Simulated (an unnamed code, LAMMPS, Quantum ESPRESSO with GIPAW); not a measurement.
# Si8Ba4O20: predicting 29Si and 137Ba parameters site by site

The model is a silicate glass of 32 atoms, Si8Ba4O20, relaxed by DFT.

```xyz
32
Lattice="8.0381 0.3345 -0.2468 0.3345 8.1688 0.2340 -0.2468 0.2340 7.5234" Properties=species:S:1:pos:R:3 pbc="T T T"
Si    4.0608    5.0517    5.8307
Si    6.3589    6.7909    6.6244
Si    2.6869    4.7548    0.7834
Si    6.1862    7.7465    1.9632
Si    1.5312    1.0706    3.8985
Si    4.8165    5.3276    3.0174
Si    1.1827    7.3282    1.9163
Si   -0.1061    0.5742    6.2665
Ba    7.3385    3.3440    0.8147
Ba    3.1774    1.6307    7.3397
Ba    0.5640    4.2689    4.8085
Ba    5.3648    2.1246    4.1412
O     5.9566    6.9906    0.5406
O     5.1800    6.9454    2.9906
O     2.0420    3.2923    0.7571
O     5.4836    1.1400    1.6192
O     0.3688    2.0692    3.3763
O     0.9786    0.0727    5.1570
O     7.4715    5.6615    6.6686
O     5.0312    6.3701    5.7882
O     1.7197    5.8291    1.5937
O     4.1252    4.8379    1.5964
O     2.8325    1.7892    4.5376
O     7.6070    2.4745    5.9715
O     1.0750    8.1694    0.4999
O     2.7120    5.4731    6.7206
O     7.7680    7.4922    2.4140
O     6.1623    4.4571    3.2233
O     4.6504    3.6542    6.3657
O     6.8625    8.2387    5.9686
O     2.2133    8.1515    2.8757
O     3.6651    4.9781    4.1990
```

Atoms are numbered through the whole cell, in this order.

| atom | surroundings | further | mean bond (Å) | bridge angle (°) |
| --- | --- | --- | --- | --- |
| Si1 | Q3 | next 3 Si | 1.649 | 126 |
| Si2 | Q3 | next 3 Si | 1.629 | 136 |
| Si3 | Q3 | next 3 Si | 1.648 | 140 |
| Si4 | Q3 | next 3 Si | 1.637 | 137 |
| Si5 | Q2 | next 2 Si | 1.658 | 126 |
| Si6 | Q3 | next 3 Si | 1.654 | 131 |
| Si7 | Q4 | next 4 Si | 1.637 | 143 |
| Si8 | Q3 | next 3 Si | 1.641 | 136 |
| Ba9 | Ba[7] | - | 2.840 | - |
| Ba10 | Ba[5] | - | 2.770 | - |
| Ba11 | Ba[7] | - | 2.929 | - |
| Ba12 | Ba[8] | - | 2.878 | - |

Estimate the calculated NMR parameters of the sites listed (PBE; shieldings by GIPAW, field gradients by a separate PAW run).

Reference lines, from the same functional and files: 29Si: δ = (307.6 − σ) / 1.246, zero at TMS, fitted to 11 measured sites in Al2Si2O5(OH)4, Al2SiO5, BaSiO3, Li2Si2O5, LiAlSi2O6, Mg3Si4O10(OH)2, Na2Si2O5, SiO2 and SrLi2SiO4 and others, with a scatter of 1.4 ppm (standard error over the points kept). Those crystals were relaxed in atoms and cell by the unnamed code on the PAW set used for this model (soft_1). The σ that goes into the line is σ_iso plus the shape term of a spherical sample, 8.3 ppm here. The silicon line rests on four-coordinate oxides alone.

σ_iso holds no macroscopic shape term. C_Q is for 137Ba.

| atom | σ_iso (ppm) | span (ppm) | δ_iso (ppm) | C_Q (MHz) | η_Q |
| --- | --- | --- | --- | --- | --- |
| Si1 | 405.1 | 76.9 | -84.9 | - | - |
| Si2 | 415.3 | 110.0 | -93.1 | - | - |
| Si3 | 415.6 | 99.4 | -93.3 | - | - |
| Si4 | 411.8 | 98.1 | -90.3 | - | - |
| Si5 | 406.4 | 108.7 | -86.0 | - | - |
| Si6 | 413.1 | 59.7 | -91.4 | - | - |
| Si7 | 426.5 | 46.3 | -102.1 | - | - |
| Si8 | 410.5 | 93.2 | -89.3 | - | - |
| Ba9 | 5130 | 301 | - | -84.2 | 0.40 |
| Ba10 | 5213 | 264 | - | -22.6 | 0.55 |
| Ba11 | 5305 | 273 | - | -82.5 | 0.74 |
| Ba12 | 5023 | 228 | - | 48.3 | 0.45 |

The mean 29Si shift falls with the number of bridging anions, by 4 to 12 ppm per bridge from Q2 to Q4, the order on which Qn assignments rest, though with so few atoms angles weigh in as well. Over the 6 sites of class Q3, δ_iso falls with the mean bridging angle, by 0.50 ppm for each degree (correlation -0.80; few points, so a rough guide). A cell this small, quenched at 20 K/ps, samples local units but gives no reliable shares of them. Strain and the lack of motion tend to raise the couplings of tetrahedral and modifier sites above measured ones. Spin-orbit coupling is missing, which matters for the heavy atoms and their light neighbours. The response used a single k-point, (¼, ¼, ¼). In tests on three oxide cells of about 25 atoms that left errors of 1 to 3.5 ppm on Si and Al, under 1 ppm on B, Li and H and 5 to 12 ppm on O (r.m.s., against a shifted 2×2×2 mesh); other nuclei were not tested. Spans missed by up to 10 ppm on Si and Al and by tens of ppm on O, so none are given for anions.

Wall times in the study that this comes from, which may hold more runs than are used here (PBE, BaSi2O5, 32 atoms), on shared hosts:

| program | run | k-mesh | cutoff | hardware | wall time |
| --- | --- | --- | --- | --- | --- |
| unnamed code | SCF and fields at the nuclei | 2×2×2 | 420 eV | 4 threads of Arm Neoverse V1 | 20 s |

Each time is that of one step. Some steps read the files of earlier runs, which need not all be listed here.

[Logs are printed without paths, hosts, clocks, repeated set-up lines and the standing remarks that a program may print on its own settings, such as how far it seeks lower states.]

[Hosts, paths, dates, database ids (printed as entryN), source tags and the programs' standing remarks are cut or masked in the printed files.]

[Where a shifted k mesh is named, it is that of the shielding runs; field gradients and relaxations by the unnamed code can have run on the unshifted mesh.]

[This study's Quantum ESPRESSO runs used a patched development version (8.0dev).]
